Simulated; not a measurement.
# Simulated STM of Ni(110)-(1x3)-Cu surface alloy, part 2 of 5

Wanted: filled- and empty-state images of Ni(110)-(1x3)-Cu surface alloy.

Plane-wave DFT, PBE, built-in PAW (the session's first sound run).

So far, work function, upper face (eV): step 2 (relaxation) 4.58.

## (3) Band densities for the images

This step: plane-wave DFT, PBE, built-in PAW; Tersoff-Hamann images.

In the Tersoff-Hamann model the current follows the density of the states between the Fermi level and the bias, at the tip's place. That density is a faint tail, so the mesh is dense, empty bands are added and converged tightly, and narrow windows give the spectrum.

Contents of input.yaml:

```yaml
crystal:
  lattice:
    - [10.56, 0.0, 0.0]
    - [0.0, 2.4890158698, 0.0]
    - [0.0, 0.0, 22.4060317396]
  atoms:
    - { symbol: Ni, position: [1.7e-09, 0.0, 0.3793621333], spin: 0.7 }
    - { symbol: Ni, position: [0.3333333317, 0.0, 0.3793621333], spin: 0.7 }
    - { symbol: Ni, position: [0.6666666667, 0.0, 0.3793621333], spin: 0.7 }
    - { symbol: Ni, position: [0.1666666667, 0.5, 0.4349055669], spin: 0.7 }
    - { symbol: Ni, position: [0.5000000017, 0.5, 0.4349055669], spin: 0.7 }
    - { symbol: Ni, position: [0.8333333317, 0.5, 0.4349055669], spin: 0.7 }
    - { symbol: Ni, position: [2.20806e-05, 0.0, 0.4890402771], spin: 0.7 }
    - { symbol: Ni, position: [0.3333112527, 0.0, 0.4890402771], spin: 0.7 }
    - { symbol: Ni, position: [0.6666666667, 0.0, 0.488752473], spin: 0.7 }
    - { symbol: Ni, position: [0.1666666667, 0.5, 0.5477400797], spin: 0.7 }
    - { symbol: Ni, position: [0.5001081099, 0.5, 0.5469204606], spin: 0.7 }
    - { symbol: Ni, position: [0.8332252234, 0.5, 0.5469204606], spin: 0.7 }
    - { symbol: Ni, position: [-0.0006472102, 0.0, 0.5963961686], spin: 0.7 }
    - { symbol: Ni, position: [0.3339805436, 0.0, 0.5963961686], spin: 0.7 }
    - { symbol: Cu, position: [0.6666666667, 0.0, 0.600971314] }
magnetization:
  spin_polarized: true
kpoints:
  mp_grid: { grid: [6, 24, 1] }
hamiltonian:
  xc: pbe
scf:
  occupations: { method: fermi_dirac, width: 0.05 }
  convergence: { dr2_threshold: 1.0e-09 }
  n_extra_bands: 30
efield:
  axis: 3
  dipole_correction: true
  ramp_position: 0.97
  ramp_width: 0.06
output:
  band_densities:
    - { e_range: [-0.3, 0] }
    - { e_range: [-1.0, 0] }
    - { e_range: [-2.0, 0] }
    - { e_range: [0, 0.3] }
    - { e_range: [0, 1.0] }
    - { e_range: [0, 2.0] }
    - { e_range: [-2.0, -1.8] }
    - { e_range: [-1.8, -1.6] }
    - { e_range: [-1.6, -1.4] }
    - { e_range: [-1.4, -1.2] }
    - { e_range: [-1.2, -1.0] }
    - { e_range: [-1.0, -0.8] }
    - { e_range: [-0.8, -0.6] }
    - { e_range: [-0.6, -0.4] }
    - { e_range: [-0.4, -0.2] }
    - { e_range: [-0.2, 0.0] }
    - { e_range: [0.0, 0.2] }
    - { e_range: [0.2, 0.4] }
    - { e_range: [0.4, 0.6] }
    - { e_range: [0.6, 0.8] }
    - { e_range: [0.8, 1.0] }
    - { e_range: [1.0, 1.2] }
    - { e_range: [1.2, 1.4] }
    - { e_range: [1.4, 1.6] }
    - { e_range: [1.6, 1.8] }
    - { e_range: [1.8, 2.0] }
  band_residual_tolerance: 0.0001
  dos: { projected: true, e_range: [-5, 4] }
  write_potential: true
  write_density: true
  volumetric_format: npy
```

Started as:

```console
> dft run input.yaml --threads 8 --pin off --max-ram 12288MiB --backend cpu --events-out ev --progress --plain --runs-dir out
```

Numbers of over 12 decimals in the logs are rounded to 6 here.

Output:

```text
Warning: the band count 166 (scf.n_extra_bands) hosts the net moment |M| = 9.8000 μB (N_el = 271) but caps the reachable moment at 2·n_bands − N_el = 61.0000 μB, below the 169 bands that the automatic rule leaves for it — a moment growing past the seed, or the majority channel's smearing tail, pins there with fewer empty majority states than that count leaves; raise or omit scf.n_extra_bands unless the cap is intended
[...]
Crystal: 15 atoms, lattice volume = 588.920 Å³
Basis set: ecut = 420 eV, 11497 PW (Γ)
Bands: 166, of which v1, the nominal top of the filled ones, is band 136 counted from 1 (135 counted from 0)
Symmetry: 4 space group operations
k-points: 52 of 144
[...]
Starting moments: Σ|m| = 9.8 μB on 14 of 15 sites
[...]
SCF iter   1: F=—  HF=-88357.973568 eV  |F-HF|=—  |Δ(HF+E_count)|=         —  Δρ=1.23e-1 (↑1.19e-1 ↓1.23e-1)  dr2=5.20e2  dr2_m=9.11e-1  M=7.661 μB ∫|m|=8.093 μB  β_m=1.00  ethr=3.10e-3  p=0.000 e·Å  D=1.14e-7 V/Å  ΔV_dip=-0.00 eV  dr2_dipole=3.05e1  V_vac-E_F(+/−)=6.14/6.14 eV  ⟨swp⟩=11.5  Hψ=90800  notcnv=0  defer=563
[...]
SCF iter  24: F=-88373.995043 eV  HF=-88373.995043 eV  |F-HF|=1.99e-9  |Δ(HF+E_count)|=   8.24e-9  Δρ=2.31e-7 (↑8.68e-8 ↓2.31e-7)  dr2=4.53e-10  dr2_m=5.31e-11  M=9.788 μB ∫|m|=11.109 μB  ethr=1.00e-12  p=-0.013 e·Å  D=-3.92e-3 V/Å  ΔV_dip=0.09 eV  dr2_dipole=4.14e-11  V_vac-E_F(+/−)=4.57/4.49 eV  ⟨swp⟩=18.2  Hψ=86161  notcnv=0
SCF 1 converged in 24 iterations: F = -88373.995043 eV  dr2 = 4.53e-10
[...]
WARN: The input density's exchange-correlation potential varies sharply where the density is thin. Do not read a vacuum level from v_tot or v_xc, or from such a field of the output density. On a cell that repeats whose density bears no net charge and no dipole along the vacuum's axis use v_es (v_loc + v_h of the components); under efield.dipole_correction with no amplitude use v_es + v_field, which holds any external [...]
NSCF: frozen V_eff on 2 k-points
efield: sawtooth ramp at fractional position 0.9700 (kept from the solve that this one continues, or follows in the run), width 0.0600; the density the first Hamiltonian is built on has a dipole p = -0.013 e·Å; the dipole correction subtracts the counter field D = -3.92e-3 V/Å, which shifts the + side's vacuum level by +0.09 eV against the − side's; the planar-averaged density in the ramp window peaks in size at 2.1e-6 e/Å³
SCF converged after 24 iterations
Magnetization: 9.7882 μB (140.3941 up, 130.6059 down)
Absolute magnetization: 11.1188 μB (∫|ρ↑−ρ↓|, with the PAW one-centre terms)
[...]
Per-site moments (μB) at R_I (Å): [(0.800257, 1.013699), (0.800257, 1.013699), (0.829479, 1.011039), (0.706504, 1.020203), (0.692821, 1.018969), (0.692821, 1.018969), (0.739527, 0.992240), (0.739527, 0.992240), (0.710864, 1.011039), (0.696882, 0.998473), (0.596999, 0.998155), (0.596999, 0.998155), (0.801204, 0.992240), (0.801204, 0.992240), (0.025198, 1.019556)]
Free energy (F): -88373.995043 eV
[...]
Internal energy: -88373.783825 eV  (E = F + TS)
E sigma→0 (E₀):  -88373.889434 eV
Entropy (-TS):   -0.211218 eV (-14.081 meV/atom)
Fermi energy:    1.810151 eV
Dipole field:    D = -0.003912 V/Å  (p = -0.012732 e·Å, saw-weighted, corrected)
Work function:   Φ+ = 4.5738 eV   Φ− = 4.4861 eV
[...]
--- Band table (eV; the first three rows and the last of 104) ---
  k-point 0 ↑: bands = [... 132 lower, 1.0831, 1.0857, 1.0967, 1.1388, 1.1690, 1.2030, 1.2033, 1.2532, ... 26 higher]
  k-point 1 ↑: bands = [... 132 lower, 1.0497, 1.0920, 1.1253, 1.1356, 1.1570, 1.1756, 1.1925, 1.2242, ... 26 higher]
  k-point 2 ↑: bands = [... 132 lower, 1.0798, 1.1065, 1.1168, 1.1196, 1.1301, 1.1610, 1.1715, 1.1891, ... 26 higher]
  k-point 51 ↓: bands = [... 132 lower, 2.1240, 2.2253, 2.2380, 2.8258, 3.1774, 3.3848, 3.3923, 3.4487, ... 26 higher]
--- Band densities, each state counted as filled ---
  window                                       electrons  max residual (eV)  cut levels
  e_range: [-0.3, 0]                 0.937500 + 7.284722             3.5e-6           0
  e_range: [-1, 0]                 17.138889 + 21.604167             3.5e-6           0
  e_range: [-2, 0]                 38.611111 + 41.333333             3.5e-6           0
  e_range: [0, 0.3]                  0.638889 + 7.368056             1.2e-5           0
  e_range: [0, 1]                   2.277778 + 11.069444             4.7e-5           0
  e_range: [0, 2]                   4.937500 + 13.868056             4.7e-5           0
  e_range: [-2, -1.8]                4.104167 + 3.326389             2.1e-6           0
  e_range: [-1.8, -1.6]              3.875000 + 3.694444             2.2e-6           0
  e_range: [-1.6, -1.4]              4.284722 + 4.673611             2.2e-6           0
  e_range: [-1.4, -1.2]              4.916667 + 4.715278             2.2e-6           0
  e_range: [-1.2, -1]                4.291667 + 3.319444             2.2e-6           0
  e_range: [-1, -0.8]                6.590278 + 3.708333             2.2e-6           0
  e_range: [-0.8, -0.6]              6.812500 + 4.541667             2.2e-6           0
  e_range: [-0.6, -0.4]              2.506944 + 3.861111             2.2e-6           0
  e_range: [-0.4, -0.2]              0.576389 + 4.458333             2.2e-6           0
  e_range: [-0.2, 0]                 0.652778 + 5.034722             3.5e-6           0
  e_range: [0, 0.2]                  0.458333 + 4.520833             9.5e-6           0
  e_range: [0.2, 0.4]                0.451389 + 4.409722             1.2e-5           0
  e_range: [0.4, 0.6]                0.569444 + 0.944444             3.3e-5           0
  e_range: [0.6, 0.8]                0.319444 + 0.611111             4.7e-5           0
  e_range: [0.8, 1]                  0.479167 + 0.583333             3.6e-5           0
  e_range: [1, 1.2]                  0.423611 + 0.576389             4.3e-5           0
  e_range: [1.2, 1.4]                0.673611 + 0.368056             3.4e-5           0
  e_range: [1.4, 1.6]                0.388889 + 0.715278             3.1e-5           0
  e_range: [1.6, 1.8]                0.472222 + 0.569444             4.4e-5           0
  e_range: [1.8, 2]                  0.701389 + 0.569444             4.3e-5           0
```

It took 9.5 min on 8 threads of Arm Neoverse V2, shared host; peak memory 7.9 GiB.

Reading the cycles: dr2 is the Hartree energy of the density residual (eV), the measure of convergence; HF is the Harris–Foulkes estimate of the energy, which meets the free energy F at convergence.

Numbers from this step:

- energy at zero smearing: -88373.8894 eV
- total moment: 9.788 μB
- work function, upper face: 4.574 eV
- work function, lower face: 4.486 eV
- dipole along the normal: -0.01273 e·Å
- decay constant at -0.3 V: 1.188 Å⁻¹
- decay constant at -1 V: 1.194 Å⁻¹
- decay constant at -2 V: 1.225 Å⁻¹
- decay constant at +0.3 V: 1.106 Å⁻¹
- decay constant at +1 V: 1.130 Å⁻¹
- decay constant at +2 V: 0.9347 Å⁻¹
- step between the vacuum levels: 0.08766 eV

Tip height over the top atom over a1 and a2. Constant current at the density 2.636e-04 e/Å^3, sample bias +0.3 V.

Ten even steps from '0' (2.29 Å) to '9' (2.67 Å):
```
996323699963114666411369
996323699963114666411369
986323689863013565310368
986313689863013565310368
986313689852013565310258
885313588852013565310258
875212578752003555300257
875212578752003555300257
875212578752003555300257
875212578752003555300257
875212578752003555300257
885313588852013565310258
986313689852013565310258
986313689863013565310368
986323689863013565310368
996323699963114666411369
996323699963114666411369
996323699963114666411369
```
Columns: a1 from 0 to 0.958; rows upwards: a2 from 0 to 0.944.

Tip height over the top atom over a1 and a2. Constant current at the density 8.177e-06 e/Å^3, sample bias +0.3 V, tip polarisation 0.4 along the up spin.

Ten even steps from '_' (3.94 Å) to '@' (4.06 Å):
```
@@@@##==--==##@@@@%%**::____::--==--::____::**%%
@@@@##==--==##@@@@%%**::____::--==--::____::**%%
@@@@##==--==##@@@@%%++::____::--==--::____::++%%
@@@@##==--==##@@@@%%++::____..--==--..____::++%%
@@@@**==--==**@@@@%%++::____..--==--..____::++%%
@@%%**==--==**%%@@%%++::____..--==--..____::++%%
@@%%**==--==**%%@@%%++::____..--==--..____::++%%
@@%%**==--==**%%@@%%++::____..--==--..____::++%%
@@%%**==--==**%%@@%%++::____..--==--..____::++%%
@@%%**==--==**%%@@%%++::____..--==--..____::++%%
@@%%**==--==**%%@@%%++::____..--==--..____::++%%
@@%%**==--==**%%@@%%++::____..--==--..____::++%%
@@@@**==--==**@@@@%%++::____..--==--..____::++%%
@@@@##==--==##@@@@%%++::____..--==--..____::++%%
@@@@##==--==##@@@@%%++::____::--==--::____::++%%
@@@@##==--==##@@@@%%**::____::--==--::____::**%%
@@@@##==--==##@@@@%%**::____::--==--::____::**%%
@@@@##==--==##@@@@%%**::____::--==--::____::**%%
```
Columns: a1 from 0 to 0.958; rows upwards: a2 from 0 to 0.944.

Tip height over the top atom over a1 and a2. Constant current at the density 7.285e-04 e/Å^3, sample bias -1 V, tip polarisation 0.4 along the up spin.

Ten even steps from '_' (2.30 Å) to '@' (2.65 Å):
```
@@%%**--..--**%%@@%%**--..--**@@@@@@**--..--**%%
@@%%**--..--**%%@@%%**::..--**%%@@%%**--..::**%%
@@%%**::..::**%%@@%%++::..::**%%@@%%**::..::++%%
%%%%++::__::++%%%%%%++::__::**%%@@%%**::__::++%%
%%##++::__::++##%%##++::__::++%%@@%%++::__::++##
%%##++::__::++##%%##++::__::++%%%%%%++::__::++##
%%##++..__..++##%%##++..__::++##%%##++::__..++##
%%##==..__..==##%%##==..__..++##%%##++..__..==##
%%##==..__..==##%%##==..__..++##%%##++..__..==##
%%##==..__..==##%%##==..__..++##%%##++..__..==##
%%##++..__..++##%%##++..__::++##%%##++::__..++##
%%##++::__::++##%%##++::__::++%%%%%%++::__::++##
%%##++::__::++##%%##++::__::++%%@@%%++::__::++##
%%%%++::__::++%%%%%%++::__::**%%@@%%**::__::++%%
@@%%**::..::**%%@@%%++::..::**%%@@%%**::..::++%%
@@%%**--..--**%%@@%%**::..--**%%@@%%**--..::**%%
@@%%**--..--**%%@@%%**--..--**@@@@@@**--..--**%%
@@%%**--..--**%%@@%%**--..--**@@@@@@**--..--**%%
```
Columns: a1 from 0 to 0.958; rows upwards: a2 from 0 to 0.944.

Tip height over the top atom over a1 and a2. Constant current at the density 2.217e-05 e/Å^3, sample bias -1 V, tip polarisation 0.4 along the up spin.

Values in Å, 12 rows by 16 columns, each cell a mean:
```
4.034 4.008 3.961 3.961 4.008 4.034 4.016 3.976 3.962 4.000 4.049 4.049 4.000 3.962 3.976 4.016
4.033 4.007 3.959 3.959 4.007 4.033 4.016 3.976 3.961 3.999 4.048 4.048 3.999 3.961 3.976 4.016
4.032 4.005 3.958 3.958 4.005 4.032 4.014 3.974 3.959 3.997 4.047 4.047 3.997 3.959 3.974 4.014
4.031 4.004 3.956 3.956 4.004 4.031 4.012 3.972 3.958 3.996 4.045 4.045 3.996 3.958 3.972 4.012
4.029 4.002 3.955 3.955 4.002 4.029 4.011 3.971 3.956 3.994 4.044 4.044 3.994 3.956 3.971 4.011
4.028 4.002 3.954 3.954 4.002 4.028 4.010 3.970 3.956 3.994 4.043 4.043 3.994 3.956 3.970 4.010
4.029 4.002 3.954 3.954 4.002 4.029 4.011 3.971 3.956 3.994 4.043 4.043 3.994 3.956 3.971 4.011
4.030 4.003 3.956 3.956 4.003 4.030 4.012 3.971 3.957 3.995 4.045 4.045 3.995 3.957 3.971 4.012
4.032 4.005 3.957 3.957 4.005 4.032 4.014 3.973 3.959 3.997 4.046 4.046 3.997 3.959 3.973 4.014
4.033 4.006 3.959 3.959 4.006 4.033 4.015 3.975 3.960 3.999 4.048 4.048 3.999 3.960 3.975 4.015
4.034 4.008 3.960 3.960 4.008 4.034 4.016 3.976 3.962 4.000 4.049 4.049 4.000 3.962 3.976 4.016
4.034 4.008 3.961 3.961 4.008 4.034 4.017 3.977 3.962 4.000 4.050 4.050 4.000 3.962 3.977 4.017
```
Columns: a1 from 0 to 0.958; rows upwards: a2 from 0 to 0.944.

Density over a1 and a2. Constant height 4 Å over the top atom, sample bias -2 V, tip polarisation 0.4 along the up spin.

Values in units of 1e-5 e/Å³, 12 rows by 16 columns, each cell a mean:
```
3.2 3.0 2.7 2.7 3.0 3.2 3.2 2.9 2.9 3.2 3.6 3.6 3.2 2.9 2.9 3.2
3.2 3.0 2.7 2.7 3.0 3.2 3.1 2.9 2.9 3.2 3.6 3.6 3.2 2.9 2.9 3.1
3.2 3.0 2.7 2.7 3.0 3.2 3.1 2.9 2.9 3.1 3.5 3.5 3.1 2.9 2.9 3.1
3.2 3.0 2.7 2.7 3.0 3.2 3.1 2.9 2.9 3.1 3.5 3.5 3.1 2.9 2.9 3.1
3.2 3.0 2.7 2.7 3.0 3.2 3.1 2.9 2.9 3.1 3.5 3.5 3.1 2.9 2.9 3.1
3.2 3.0 2.7 2.7 3.0 3.2 3.1 2.9 2.9 3.1 3.5 3.5 3.1 2.9 2.9 3.1
3.2 3.0 2.7 2.7 3.0 3.2 3.1 2.9 2.9 3.1 3.5 3.5 3.1 2.9 2.9 3.1
3.2 3.0 2.7 2.7 3.0 3.2 3.1 2.9 2.9 3.1 3.5 3.5 3.1 2.9 2.9 3.1
3.2 3.0 2.7 2.7 3.0 3.2 3.1 2.9 2.9 3.1 3.5 3.5 3.1 2.9 2.9 3.1
3.2 3.0 2.7 2.7 3.0 3.2 3.1 2.9 2.9 3.2 3.5 3.5 3.2 2.9 2.9 3.1
3.2 3.0 2.7 2.7 3.0 3.2 3.2 2.9 2.9 3.2 3.6 3.6 3.2 2.9 2.9 3.2
3.2 3.0 2.7 2.7 3.0 3.2 3.2 2.9 2.9 3.2 3.6 3.6 3.2 2.9 2.9 3.2
```
Columns: a1 from 0 to 0.958; rows upwards: a2 from 0 to 0.944.

Table of local density of states 4 A over the top atom by energy, zero at the Fermi level; values in e/(Å³ eV):

```csv
energy (eV),mean over the cell,over Cu (atom 15),over Ni (atom 13)
-1.90,3.3e-6,5.3e-6,2.4e-6
-1.70,5.3e-6,7.2e-6,4.7e-6
-1.50,5.7e-6,5.1e-6,6.4e-6
-1.30,1.4e-5,1.9e-5,1.3e-5
-1.10,9.9e-6,1.4e-5,9.7e-6
-0.90,1.4e-5,2.0e-5,1.5e-5
-0.70,2.8e-5,3.8e-5,2.6e-5
-0.50,2.5e-5,2.7e-5,2.7e-5
-0.30,2.2e-5,2.1e-5,2.7e-5
-0.10,1.7e-5,1.9e-5,1.9e-5
0.10,3.6e-5,3.6e-5,4.1e-5
0.30,3.5e-5,3.0e-5,4.5e-5
0.50,2.4e-5,2.3e-5,2.8e-5
0.70,1.7e-5,2.0e-5,1.8e-5
0.90,1.7e-5,1.9e-5,1.9e-5
1.10,1.3e-5,1.5e-5,1.4e-5
1.30,1.2e-4,1.6e-4,1.0e-4
1.50,1.7e-4,2.2e-4,1.6e-4
1.70,1.7e-4,2.3e-4,1.6e-4
1.90,1.9e-4,2.1e-4,1.9e-4
```

Spin polarisation of the vacuum states at 4 A against energy, zero at the Fermi level:

```csv
energy (eV),mean over the cell,over Cu (atom 15),over Ni (atom 13)
-1.90,0.188,-0.101,0.486
-1.70,0.545,0.696,0.578
-1.50,0.0465,-0.243,0.210
-1.30,0.223,0.225,0.239
-1.10,0.296,0.157,0.476
-0.90,0.0294,-0.134,0.280
-0.70,-0.0343,-0.114,0.0582
-0.50,0.261,0.0844,0.345
-0.30,0.253,0.441,0.150
-0.10,0.0432,0.0103,0.0265
0.10,-0.456,-0.380,-0.482
0.30,-0.631,-0.472,-0.691
0.50,-0.431,-0.293,-0.519
0.70,-0.360,-0.387,-0.352
0.90,-0.181,-0.0758,-0.256
1.10,-0.409,-0.436,-0.423
1.30,0.872,0.879,0.861
1.50,0.0636,-0.111,0.195
1.70,-0.311,-0.278,-0.298
1.90,-0.0945,-0.169,-0.0385
```

States from 0 to 0.3 eV. Planar mean of the window's density against height over the top atom:

```csv
height over the top atom (Å),planar mean of the window's density (e/Å³)
1.50,0.00195
1.75,0.00121
2.00,7.3e-4
2.25,4.4e-4
2.50,2.6e-4
2.75,1.6e-4
3.00,9.2e-5
3.25,5.4e-5
3.50,3.1e-5
3.75,1.8e-5
4.00,1.0e-5
4.25,6.0e-6
4.50,3.4e-6
4.75,1.9e-6
5.00,1.1e-6
5.25,6.3e-7
5.50,3.6e-7
5.75,2.0e-7
6.00,1.2e-7
6.25,6.6e-8
6.50,3.8e-8
6.75,2.2e-8
7.00,1.3e-8
```

Projected DOS per atom over height of the atomic layer and energy from the Fermi level. Layers: Ni3 Ni3 Ni3 Ni3 CuNi2 from below.

Ten even steps from '0' (0.13 states/eV) to '9' (4.13 states/eV), each cell a mean:
```
00000
00000
00000
00000
00000
00000
00000
00000
11111
44333
53343
98787
85566
85657
65457
56557
35345
24344
13432
12321
01210
00000
```
Columns: height of the atomic layer (Å) from 8.5 to 13.4 (not evenly spaced); rows upwards: energy from the Fermi level (eV) from -4.97 to 3.92.

Spin density in the ca plane at fractional y = 0.000, with atoms of Ni and Cu within 0.2 Å of it.

Values in e/Å³, 13 rows by 16 columns, each cell a mean:
```
0.0 0.0 0.1 0.4 0.0 0.4 0.1 0.1 0.4 0.0 0.0 0.0 0.0 0.0 0.0 0.0
0.0 0.0 0.0 0.0 0.0 0.0 0.0 0.0 0.0 0.0 0.0 0.0 0.0 0.0 0.0 0.0
0.0 0.0 0.0 0.0 0.0 0.0 0.0 0.0 0.0 0.0 0.0 0.0 0.0 0.0 0.0 0.0
0.0 0.0 0.1 0.3 0.0 0.3 0.1 0.0 0.0 0.0 0.0 0.0 0.0 0.0 0.0 0.0
0.0 0.0 0.2 1.0 0.0 0.9 0.2 0.0 0.0 0.0 0.0 0.0 0.0 0.0 0.0 0.0
0.0 0.0 0.0 0.0 0.0 0.0 0.0 0.0 0.0 0.0 0.0 0.0 0.0 0.0 0.0 0.0
0.0 0.0 0.0 0.0 0.0 0.0 0.0 0.0 0.0 0.0 0.0 0.0 0.0 0.0 0.0 0.0
0.0 0.0 0.0 0.1 0.0 0.1 0.0 0.0 0.1 0.0 0.0 0.0 0.0 0.0 0.0 0.0
0.0 0.0 0.2 1.1 0.0 1.1 0.3 0.3 1.0 0.0 0.0 0.0 0.0 0.0 0.0 0.0
0.0 0.0 0.0 0.1 0.0 0.1 0.0 0.0 0.1 0.0 0.0 0.0 0.0 0.0 0.0 0.0
0.0 0.0 0.0 0.0 0.0 0.0 0.0 0.0 0.0 0.0 0.0 0.0 0.0 0.0 0.0 0.0
0.0 0.0 0.0 0.0 0.0 0.0 0.0 0.0 0.0 0.0 0.0 0.0 0.0 0.0 0.0 0.0
0.0 0.0 0.2 0.8 0.0 0.8 0.2 0.2 0.7 0.0 0.0 0.0 0.0 0.0 0.0 0.0
```
Columns run along c (16.0 Å, from fractional 0.24 to 0.96 of the cell), rows up along a (10.6 Å). Atoms in or near the plane, at fractional coordinates: Ni at (0.38, 0.00), Ni at (0.38, 0.33), Ni at (0.38, 0.67), Ni at (0.49, 0.00), Ni at (0.49, 0.33), Ni at (0.49, 0.67), Ni at (0.60, 0.00), Ni at (0.60, 0.33), Cu at (0.60, 0.67).

[end of part 2 of 5]

[Logs are printed without paths, hosts, clocks, repeated set-up lines and the standing remarks that a program may print on its own settings, such as how far it seeks lower states.]

[Hosts, paths, dates, database ids (printed as entryN), source tags and the programs' standing remarks are cut or masked in the printed files.]
